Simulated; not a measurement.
# Metal on semiconductor: SiC/ZrB2

Aim: where the metal's Fermi level sits in the semiconductor's gap in SiC/ZrB2, and what the stack passes. The semiconductor is SiC zinc blende(111), undoped, with its far face capped by hydrogen, and the metal is ZrB2 AlB2(0001), with SiC wurtzite(0001) between them (whole bilayers). After relaxation the nearest pair at the metal is Zr–Si at 2.85 Å, at a slant. The common net has a side of 3.097 Å, which strains the semiconductor by +0.0 %, the layer between by +0.2 % and the metal by -2.6 %, against typed lattice constants near PBE's. The first steps treat the bulk crystals alone.

Main program and level: unnamed code; PBE DFT, plane waves, PAW files, in the first sound run; inputs show where later runs differ.

This is a report of a sequence of runs, with most program output left out.

## 1. Set-up

It takes space group F-43m (No. 216, cubic). Conventional cell: a = 4.380 Å, b = 4.380 Å, c = 4.380 Å, α = 90.00°, β = 90.00°, γ = 90.00°. Nearest to Si lie 4 C at 1.90 Å. Nearest to C lie 4 Si at 1.90 Å. Farther neighbours are not listed.

## 2. The strained electrode, 6 atoms, electrode SiC zinc blende(111)

The electrode is held to the junction's net and relaxed along the normal; its spacing is used for the ideal lead layers.

Input file input.yaml:

```yaml
crystal:
  lattice:
    - [3.097, 0.0, 0.0]
    - [-1.5485, 2.6820806755, 0.0]
    - [0.0, 0.0, 7.5866014998]
  atoms:
    - { symbol: Si, position: [0.0, 0.0, 0.0] }
    - { symbol: C, position: [0.0, 0.0, 0.25] }
    - { symbol: Si, position: [0.3333333333, 0.6666666667, 0.3333333333] }
    - { symbol: C, position: [0.3333333333, 0.6666666667, 0.5833333333] }
    - { symbol: Si, position: [0.6666666667, 0.3333333333, 0.6666666667] }
    - { symbol: C, position: [0.6666666667, 0.3333333333, 0.9166666667] }
kpoints:
  mp_grid: { grid: [12, 12, 4] }
scf:
  occupations: { method: fermi_dirac, width: 0.1 }
  max_iter: 150
hamiltonian:
  xc: pbe
relax:
  f_tol: 0.01
  max_steps: 40
  cell: { fix: [a, b, angles] }
```

Launch:

```console
$ dft run input.yaml --threads 4 --pin off --max-ram 10240MiB --backend cpu --events-out ev --progress --plain --runs-dir out
```

Elapsed: 10 s, on 4 threads of Arm Neoverse N1, shared host; peak memory 0.42 GiB; 39 s of CPU time.

Little changed from the start: no atom moved by 0.005 Å and no cell edge by 0.1 %.

Numbers from this step:

- free energy: -2661.4807 eV
- Fermi energy: 10.07 eV
- pressure: -0.01165 GPa

## 3. The strained electrode, 3 atoms, electrode ZrB2 AlB2(0001)

System of this step: ZrB2. Symmetry: P6/mmm, No. 191, hexagonal system. The conventional cell has a = 3.097 Å, b = 3.097 Å, c = 3.615 Å, α = 90.00°, β = 90.00°, γ = 120.00°. Nearest to Zr lie 12 B at 2.54 Å. Nearest to B lie 3 B at 1.79 Å and 6 Zr at 2.54 Å. Farther neighbours are not listed.

input.yaml, the sections that differ from step 2:

```yaml
crystal:
  lattice:
    - [3.097, 0.0, 0.0]
    - [-1.5485, 2.6820806755, 0.0]
    - [0.0, 0.0, 3.6148600629]
  atoms:
    - { symbol: Zr, position: [0.0, 0.0, 0.0] }
    - { symbol: B, position: [0.3333333333, 0.6666666667, 0.5] }
    - { symbol: B, position: [0.6666666667, 0.3333333333, 0.5] }
kpoints:
  mp_grid: { grid: [12, 12, 9] }
# scf, hamiltonian, relax: as in step 2
```

The job ended after 5 s (4 threads; peak memory 0.35 GiB; 18 s of CPU time).

Step by step:

| step | energy less that of the first step (eV) | largest force component (eV/Å) | pressure (GPa) | volume (Å³) |
| --- | --- | --- | --- | --- |
| 1 | 0.0000 | 0.0000 | 7.61 | 30.03 |
| 2 | -0.0012 | 0.0000 | 10.80 | 29.65 |
| 3 | -0.0024 | 0.0000 | 9.32 | 29.82 |
| 4 | -0.0024 | 0.0000 | 9.35 | 29.82 |
| 5* | -0.0022 | 0.0000 | 9.34 | 29.82 |

Relaxation steps marked * repeat the geometry before them on a plane-wave basis chosen anew for their cell, so energy and pressure can jump there.

Forces are held to the 24 operations that the run works with; a distortion that breaks them can't arise in this run.

```
conventional cell, symmetrised  before  after  change
                         a (Å)   3.097  3.097  -0.0 %
                         b (Å)   3.097  3.097  -0.0 %
                         c (Å)   3.615  3.589  -0.7 %
              volume (Å³/atom)   10.01   9.94  -0.7 %
```

Final coordinates:

```cif
data_structure
_symmetry_space_group_name_H-M 'P 1'
_symmetry_Int_Tables_number 1
_cell_length_a 3.0970
_cell_length_b 3.0970
_cell_length_c 3.5894
_cell_angle_alpha 90.000
_cell_angle_beta 90.000
_cell_angle_gamma 120.000
_cell_volume 29.82
loop_
_atom_site_label
_atom_site_type_symbol
_atom_site_fract_x
_atom_site_fract_y
_atom_site_fract_z
_atom_site_occupancy
Zr1 Zr 0.00000 0.00000 0.00000 1
B2 B 0.33333 0.66667 0.50000 1
B3 B 0.66667 0.33333 0.50000 1
```

This step gave:

- free energy: -4498.6674 eV
- Fermi energy: 16.32 eV
- pressure: 9.341 GPa

## 4. Relaxing the interfaces

System of this step: SiC/ZrB2. The cell holds 22 atoms: 7 C, 7 Si, 3 Zr, 4 B and 1 H. Cell: a = 3.097 Å, b = 3.097 Å, c = 41.351 Å, α = 90.0°, β = 90.0°, γ = 120.0°. Vacuum lies along c.

The bonds at the contact set its dipole, and with it the barrier heights, so the interface is relaxed first in a short slab. The dipole correction removes the field between the unlike outer faces.

Input file input.yaml:

```yaml
crystal:
  lattice:
    - [3.097, 0.0, 0.0]
    - [-1.5485, 2.6820806755, 0.0]
    - [0.0, 0.0, 41.3510905827]
  atoms:
    - { symbol: C, position: [0.0, 0.0, 0.1934652723] }
    - { symbol: Si, position: [0.33333333, 0.66666667, 0.2087542715] }
    - { symbol: C, position: [0.33333333, 0.66666667, 0.2546212692] }
    - { symbol: Si, position: [0.66666667, 0.33333333, 0.2699102684] }
    - { symbol: C, position: [0.66666667, 0.33333333, 0.3157772661] }
    - { symbol: Si, position: [0.0, 0.0, 0.3310662653] }
    - { symbol: C, position: [0.0, 0.0, 0.3774979306] }
    - { symbol: Si, position: [0.33333333, 0.66666667, 0.3925548758] }
    - { symbol: C, position: [0.33333333, 0.66666667, 0.4387050249] }
    - { symbol: Si, position: [0.0, 0.0, 0.45376197] }
    - { symbol: C, position: [0.0, 0.0, 0.4999121191] }
    - { symbol: Si, position: [0.33333333, 0.66666667, 0.5149690642] }
    - { symbol: C, position: [0.33333333, 0.66666667, 0.5611192133] }
    - { symbol: Si, position: [0.0, 0.0, 0.5761761585] }
    - { symbol: Zr, position: [0.33333333, 0.66666667, 0.6316972561] }
    - { symbol: B, position: [0.66666667, 0.33333333, 0.675406624] }
    - { symbol: B, position: [0.0, 0.0, 0.675406624] }
    - { symbol: Zr, position: [0.33333333, 0.66666667, 0.7191159919] }
    - { symbol: B, position: [0.66666667, 0.33333333, 0.7628253598] }
    - { symbol: B, position: [0.0, 0.0, 0.7628253598] }
    - { symbol: Zr, position: [0.33333333, 0.66666667, 0.8065347277] }
    - { symbol: H, position: [0.0, 0.0, 0.1668637974] }
kpoints:
  mp_grid: { grid: [8, 8, 1] }
scf:
  occupations: { method: fermi_dirac, width: 0.1 }
  max_iter: 150
hamiltonian:
  xc: pbe
efield:
  axis: 3
  dipole_correction: true
relax:
  f_tol: 0.04
  max_steps: 60
output:
  forces: true
```

Wall time 46 s (4 threads); peak memory 0.96 GiB; 3 min of CPU time.

Step by step:

```
step  energy less that of the first step (eV)  largest force component (eV/Å)
   1                                   0.0000                          0.8403
   2                                  -0.0717                          0.5432
   3                                  -0.0887                          0.1437
   4                                  -0.0901                          0.0316
```

Forces are held to the 6 operations that the run works with; a distortion that breaks them can't arise in this run.

The atoms that moved most (Å):

| atom | dx | dy | dz | length |
| --- | --- | --- | --- | --- |
| Zr21 | 0.000 | 0.000 | -0.172 | 0.172 |
| B19 | 0.000 | 0.000 | -0.090 | 0.090 |
| B20 | 0.000 | 0.000 | -0.088 | 0.088 |
| B16 | 0.000 | 0.000 | -0.082 | 0.082 |
| Zr18 | 0.000 | 0.000 | -0.078 | 0.078 |
| C1 | 0.000 | 0.000 | 0.076 | 0.076 |
| H22 | 0.000 | 0.000 | 0.070 | 0.070 |
| B17 | 0.000 | 0.000 | -0.069 | 0.069 |

Numbers from this step:

```
free energy  : -19406.4042 eV
Fermi energy : 7.360 eV
```

The largest force component on a free atom ends at 0.032 eV/Å. At one or more of this run's solves the program warned of density in the dipole ramp over its bound, where dipole, forces and levels can be off.

## 5. The contact's transmission, atomic planes in the barrier 8, gap between the electrodes 12.37 Å

This step: PBE DFT, plane waves, PAW files; ballistic transmission by layer matching between semi-infinite leads.

System of this step: SiC/ZrB2. The cell holds 41 atoms: 11 C, 11 Si, 6 Zr, 12 B and 1 H. Its edges and angles: a = 3.097 Å, b = 3.097 Å, c = 62.985 Å, α = 90.0°, β = 90.0°, γ = 120.0°. Regions: left electrode, 14 atoms (7 C and 7 Si); barrier, 8 atoms (4 C and 4 Si); right electrode, 18 atoms (6 Zr and 12 B). Vacuum lies along c.

The semiconductor is one lead and the metal the other. The lead's open channels mark its band edges against the Fermi level.

Input file input.yaml:

```yaml
crystal:
  lattice:
    - [3.097, 0.0, 0.0]
    - [-1.5485, 2.6820806755, 0.0]
    - [0.0, 0.0, 62.9850297973]
  atoms:
    - { symbol: C, position: [0.66666667, 0.33333333, 0.1286019873] }
    - { symbol: Si, position: [0.0, 0.0, 0.1386378535] }
    - { symbol: C, position: [0.0, 0.0, 0.1687491848] }
    - { symbol: Si, position: [0.33333333, 0.66666667, 0.178785051] }
    - { symbol: C, position: [0.33333333, 0.66666667, 0.2088963823] }
    - { symbol: Si, position: [0.66666667, 0.33333333, 0.2189322485] }
    - { symbol: C, position: [0.66666667, 0.33333333, 0.2490435798] }
    - { symbol: Si, position: [0.0, 0.0, 0.259079446] }
[... 29 atom lines left out ...]
    - { symbol: Zr, position: [0.33333333, 0.66666667, 0.8603682701] }
    - { symbol: B, position: [0.66666667, 0.33333333, 0.8888624801] }
    - { symbol: B, position: [0.0, 0.0, 0.8888624801] }
    - { symbol: H, position: [0.66666667, 0.33333333, 0.1111375199] }
kpoints:
  mp_grid: { grid: [12, 12, 1] }
scf:
  occupations: { method: fermi_dirac, width: 0.1 }
  max_iter: 150
hamiltonian:
  xc: pbe
efield:
  axis: 3
  dipole_correction: true
output:
  transmission:
    kmesh: [18, 18]
    e_range: [-2.5, 2.5]
    de: 0.05
    leads: [[5, 7], [31, 34]]
  dos: { projected: true, e_range: [-6, 5], de: 0.05 }
  write_potential: true
  write_density: true
  volumetric_format: npy
  elf: true
```

Run time: 5.7 min. Hardware: 4 threads; peak memory 2.7 GiB; 22 min of CPU time.

This step gave:

| Item | Value |
| --- | --- |
| free energy | -36763.6086 eV |
| Fermi energy | 9.286 eV |
| level to which the leads are filled | 0 eV from the Fermi level |
| transmission at the Fermi level (a spin, zone mean) | 0 |
| channels of the lower lead | 0.009259 |
| channels of the upper lead | 0.2068 |
| potential step in the lower lead | 38.4 meV |
| potential step in the upper lead | 140.7 meV |

One spin. The transmission, zone mean by energy, zero at the Fermi level:

```
energy (eV)  transmission, zone mean
      -2.50                   0.0210
      -2.35                   0.0608
      -2.25                   0.0495
      -2.10                   0.0454
      -1.95                   0.0220
      -1.80                   0.0179
      -1.70                   0.0183
      -1.55                  0.00609
      -1.40                   1.2e-4
      -1.30                        0
      -1.15                        0
      -1.00                        0
      -0.90                        0
      -0.75                        0
      -0.60                        0
      -0.45                        0
      -0.35                        0
      -0.20                        0
      -0.05                        0
       0.00                        0
       0.05                        0
       0.20                        0
       0.35                        0
       0.45                        0
       0.60                   2.2e-8
       0.75                   2.7e-5
       0.90                   6.5e-5
       1.00                   8.5e-5
       1.15                   9.6e-4
       1.30                  0.00156
       1.40                  0.00290
       1.55                   0.0123
       1.65                   0.0583
       1.70                   0.0373
       1.80                   0.0451
       1.95                    0.107
       2.10                    0.124
       2.25                    0.175
       2.35                    0.177
       2.50                    0.260
```

One spin. Table of open channels, zone mean by energy, zero at the Fermi level:

```csv
energy (eV),lower lead,upper lead
-2.50,1.17,0.540
-2.35,0.972,0.809
-2.25,0.769,1.04
-2.10,0.620,1.04
-1.95,0.472,0.889
-1.80,0.380,0.815
-1.70,0.324,0.769
-1.55,0.157,0.731
-1.40,0.00926,0.787
-1.30,0,0.676
-1.15,0,0.639
-1.00,0,0.472
-0.90,0,0.528
-0.75,0,0.546
-0.60,0,0.318
-0.45,0,0.262
-0.35,0,0.225
-0.20,0,0.299
-0.05,0,0.225
0.00,0.00926,0.207
0.05,0.00926,0.207
0.20,0.0278,0.336
0.35,0.0648,0.522
0.45,0.102,0.559
0.60,0.139,0.707
0.75,0.176,0.725
0.90,0.176,0.769
1.00,0.213,0.849
1.15,0.306,1.05
1.30,0.306,1.15
1.40,0.343,1.22
1.55,0.361,1.38
1.70,0.472,1.40
1.80,0.528,1.60
1.95,0.565,1.60
2.10,0.602,1.64
2.25,0.639,1.69
2.35,0.639,1.61
2.50,0.806,1.67
```

Projected DOS an atom over height of the atomic layer and energy from the Fermi level. Layers: H C Si C Si C Si C Si C Si C Si C Si C Si C Si C Si C Si Zr B2 Zr B2 Zr B2 Zr B2 Zr B2 Zr B2; projections on atoms miss part of the total, and the computed bands can run out at the top of the range; a column is the mean of 3 neighbouring layers, the last of those left over.

Ten even steps from '_' (0.00 states/eV) to '@' (1.01 states/eV), each cell a mean:
```
::::--::--::--****@@****
::::--::--::--++++%%==++
::::--::::::--++==**==**
..::--::--::::++==##--++
..........::::====**====
__..........::==--++----
________......++--++----
______________----++::::
______________....::....
__________________..__--
______________..__....%%
______________--..::..--
______________--::--::++
..::..::......--==++--::
::==::==::--::##++****%%
--**==**==++--====++====
--**==++==**====******==
--**==++==**++++++**++--
--**++**==++======--==::
--++==++====----------::
--==--==--==----::::::::
------------::::::::::::
```
Columns: height of the atomic layer (Å) from 7.94 to 55.1 (not evenly spaced); rows upwards: energy from the Fermi level (eV) from -6 to 5.

Electrostatic potential energy in the ca plane at fractional y = 0.333, with atoms of C and Si and B and H within 0.2 Å of it. With pseudopotentials it is smooth inside the atoms' cores, unlike the true potential.

Values in eV, 5 rows by 16 columns, each cell a mean:
```
 10   9   8  11   8  10   9   8   9   6   1  -4   6   6  -7   3
 11  11  10  11  10  11  11  11  11  10 -10 -19   9   8 -24  -5
 10   9   8  11   8  10  10   9   9   6   1  -5   6   6  -7   3
  8   4   3   8   1   7   4   2   4  -5   6   6  -2  -1   6   5
  8   3   3   8   1   7   4   2   4  -5   6   6  -2  -1   6   5
```
Columns run along c (16.0 Å, from fractional 0.43 to 0.69 of the cell; values clipped at the 3rd and 97th percentile), rows up along a (3.1 Å). Atoms in or near the plane, at fractional coordinates: B at (0.60, 0.67), B at (0.66, 0.67).

ELF in the ca plane at fractional y = 0.333, with atoms of C and Si and B and H within 0.2 Å of it. It is the smooth field of the valence electrons, not physical close to the nuclei.

Values, 5 rows by 16 columns, each cell a mean:
```
0.12 0.33 0.20 0.21 0.35 0.13 0.30 0.28 0.32 0.24 0.57 0.60 0.28 0.33 0.60 0.53
0.03 0.06 0.05 0.04 0.07 0.03 0.05 0.13 0.47 0.49 0.48 0.30 0.49 0.52 0.22 0.53
0.13 0.33 0.20 0.20 0.34 0.13 0.30 0.28 0.32 0.26 0.56 0.58 0.29 0.34 0.58 0.53
0.38 0.79 0.49 0.58 0.78 0.37 0.77 0.59 0.27 0.34 0.41 0.54 0.28 0.27 0.58 0.36
0.39 0.81 0.50 0.59 0.79 0.38 0.79 0.60 0.26 0.33 0.40 0.53 0.27 0.26 0.57 0.35
```
Columns run along c (16.0 Å, from fractional 0.43 to 0.69 of the cell), rows up along a (3.1 Å). Atoms in or near the plane, at fractional coordinates: B at (0.60, 0.67), B at (0.66, 0.67).

Valence density in the ca plane at fractional y = 0.333, with atoms of C and Si and B and H within 0.2 Å of it. It is the smooth field of the valence electrons, not physical close to the nuclei.

Ten even steps from '0' (0.0 e/Å³) to '9' (1.8 e/Å³), each cell a mean:
```
00000000000000000012344210011110001222112354
00000000000000000245797310000000001111235797
00000000000000000399998310000000001100246998
00000000000000000135687310000000001211234786
00000000000000000011244210011110011222112343
00000000000000000000122111123321112221100122
00000000000000000000011111134421112221000111
00000000000000000000122111123321111221101122
```
Columns run along c (16.0 Å, from fractional 0.01 to 0.26 of the cell), rows up along a (3.1 Å). Atoms in or near the plane, at fractional coordinates: C at (0.13, 0.67), Si at (0.22, 0.67), C at (0.25, 0.67), H at (0.11, 0.67).

The semiconductor's channels close between -1.40 and +0.00 eV. In the worse lead the potential repeats within 141 meV, which the program flags as too much for a lead, so the metal lead, which has this step, is on the short side. At one or more of this run's solves the program warned of density in the dipole ramp over its bound, where dipole, forces and levels can be off.

(Part 1 of 2 ends here.)

[Logs are printed without paths, hosts, clocks, repeated set-up lines and the standing remarks that a program may print on its own settings, such as how far it seeks lower states.]

[Hosts, paths, dates, database ids (printed as entryN), source tags and the programs' standing remarks are cut or masked in the printed files.]
